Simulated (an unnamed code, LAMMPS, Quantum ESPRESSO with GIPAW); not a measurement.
# Si5Al2Ca4O11N4: predicting 27Al, 17O and 15N parameters site by site

The model is a silicon aluminium oxynitride glass of 26 atoms, Si5Al2Ca4O11N4, relaxed by DFT.

```xyz
26
Lattice="7.2293 -0.0046 0.1053 -0.0046 7.0403 -0.1765 0.1053 -0.1765 6.8831" Properties=species:S:1:pos:R:3 pbc="T T T"
Si    6.6268    0.1900    3.3248
Si    1.9206    5.0534    5.7447
Si    1.2889    2.2880    2.0804
Si    2.3240    0.4184    4.0592
Si    3.5252    3.2693    3.8099
Al    6.1259    4.3212    1.9550
Al    1.6525    5.2383    2.2071
Ca    3.9695    6.8699    0.8191
Ca    0.4415    1.5658    6.0358
Ca    6.0412    5.0157    5.1017
Ca    3.5380    3.3458    0.4230
O     3.3605    4.2286    5.1855
O     2.9077    6.4178    2.7546
O     7.2220    2.9906    1.4602
O     2.1922    5.2206    0.4845
O     5.6307    0.6939    2.1452
O     0.7281    3.9798    5.4997
O     6.0861    0.2153    4.9123
O     2.1408    1.5933    0.8416
O     3.3627    1.7142    4.3792
O     5.1952    4.8023    0.5340
O     5.0267    3.6780    3.2925
N     7.1550    5.5895    2.8039
N     2.3392    3.5591    2.6407
N     0.8949    1.1998    3.3610
N     1.8918    6.6584    5.2845
```

Atoms are numbered through the whole cell, in this order.

| atom | surroundings | further | mean bond (Å) | bridge angle (°) |
| --- | --- | --- | --- | --- |
| Al6 | Al[4] | NO3; next 1 Al, 3 Si (an anion bridges three) | 1.812 | 141 |
| Al7 | Al[4] | N2O2; next 1 Al, 5 Si (an anion bridges three) | 1.827 | 131 |
| O12 | bridging Si-O-Si | near 2 Ca | 1.718 | 128 |
| O13 | bridging Al-O-Si | near 1 Ca | 1.726 | 112 |
| O14 | bridging Al-O-Si | near 1 Ca | 1.719 | 133 |
| O15 | bridging Al-O-Si | near 2 Ca | 1.736 | 150 |
| O16 | non-bridging Si-O | near 1 Ca | 1.624 | - |
| O17 | non-bridging Si-O | near 2 Ca | 1.623 | - |
| O18 | non-bridging Si-O | near 2 Ca | 1.677 | - |
| O19 | non-bridging Si-O | near 3 Ca | 1.656 | - |
| O20 | bridging Si-O-Si | - | 1.678 | 135 |
| O21 | non-bridging Al-O | near 3 Ca | 1.766 | - |
| O22 | bridging Al-O-Si | near 1 Ca | 1.743 | 149 |
| N23 | N on 3 (AlAlSi) | near 1 Ca | 1.810 | - |
| N24 | N on 3 (AlSiSi) | near 1 Ca | 1.766 | - |
| N25 | N on 3 (SiSiSi) | near 1 Ca | 1.769 | - |
| N26 | bridging Si-N-Si | near 1 Ca | 1.670 | 133 |

**Question.** What NMR parameters does DFT with PBE give for these sites (GIPAW shieldings, PAW field gradients)?

σ_iso holds no macroscopic shape term. C_Q is for 27Al, 17O and 14N.

| atom | σ_iso (ppm) | span (ppm) | C_Q (MHz) | η_Q |
| --- | --- | --- | --- | --- |
| Al6 | 475.5 | 72.7 | -9.11 | 0.71 |
| Al7 | 469.4 | 91.9 | -11.38 | 0.51 |
| O12 | 140.4 | 26.9 | -4.63 | 0.58 |
| O13 | 133.0 | 94.8 | -3.24 | 0.89 |
| O14 | 156.2 | 26.3 | -3.79 | 0.78 |
| O15 | 125.0 | 67.7 | -3.74 | 0.38 |
| O16 | 63.5 | 180.4 | -3.76 | 0.35 |
| O17 | 72.5 | 112.9 | -3.77 | 0.47 |
| O18 | 43.9 | 164.1 | -3.71 | 0.34 |
| O19 | 45.7 | 138.4 | -2.73 | 0.68 |
| O20 | 160.7 | 28.6 | -5.69 | 0.33 |
| O21 | 33.0 | 132.9 | -1.89 | 0.81 |
| O22 | 156.1 | 46.8 | -4.44 | 0.47 |
| N23 | 150.1 | 11.5 | -1.21 | 0.86 |
| N24 | 142.0 | 25.9 | -1.40 | 0.85 |
| N25 | 131.8 | 14.4 | -1.78 | 0.18 |
| N26 | 125.0 | 19.0 | 1.70 | 0.30 |

Non-bridging oxygens have smaller couplings than bridging ones (mean P_Q 3.3 against 4.5 MHz), as their bonds to the modifiers are more ionic. Al-O-Si bridges have a mean P_Q of 4.1 MHz and Si-O-Si bridges 5.3 MHz, the drop that parts them in ¹⁷O MQMAS. A cell this small, quenched at 100 K/ps, samples local units but gives no reliable shares of them. Strain and the lack of motion tend to raise the couplings of tetrahedral and modifier sites above measured ones. Non-bridging oxygen on aluminium is rare in real glasses unless modifiers are in large excess, and a fast quench makes more of it. In tests on four oxide crystals this set-up gave field gradients 4 to 9 % above those of a second PAW code at oxygen, and 6 % below at Al in corundum. Semilocal functionals place the empty d states of Ca too low, which deshields neighbouring O and F too much. The k mesh (2×2×2, shifted) is coarse and was not converged for this cell.

Simulated data, not a measurement (program: the unnamed code and Quantum ESPRESSO with GIPAW).

Wall times in the study that this comes from, which may hold more runs than are used here (Ca4Al2Si5N4O11, 26 atoms), on shared hosts:

| program | run | level | k-mesh | cutoff | hardware | wall time |
| --- | --- | --- | --- | --- | --- | --- |
| unnamed code | cell relaxation | PBE | 2×2×2 | 420 eV | 4 threads of Intel Xeon at 2.30GHz | 95 s |
| unnamed code | SCF and fields at the nuclei | PBE | 2×2×2 | 420 eV | 2 threads of Intel Xeon at 2.30GHz | 12 s |

Each time is that of one step. Some steps read the files of earlier runs, which need not all be listed here.

[Logs are printed without paths, hosts, clocks, repeated set-up lines and the standing remarks that a program may print on its own settings, such as how far it seeks lower states.]

[Hosts, paths, dates, database ids (printed as entryN), source tags and the programs' standing remarks are cut or masked in the printed files.]

[Where a shifted k mesh is named, it is that of the shielding runs; field gradients and relaxations by the unnamed code can have run on the unshifted mesh.]

[This study's Quantum ESPRESSO runs used a patched development version (8.0dev).]
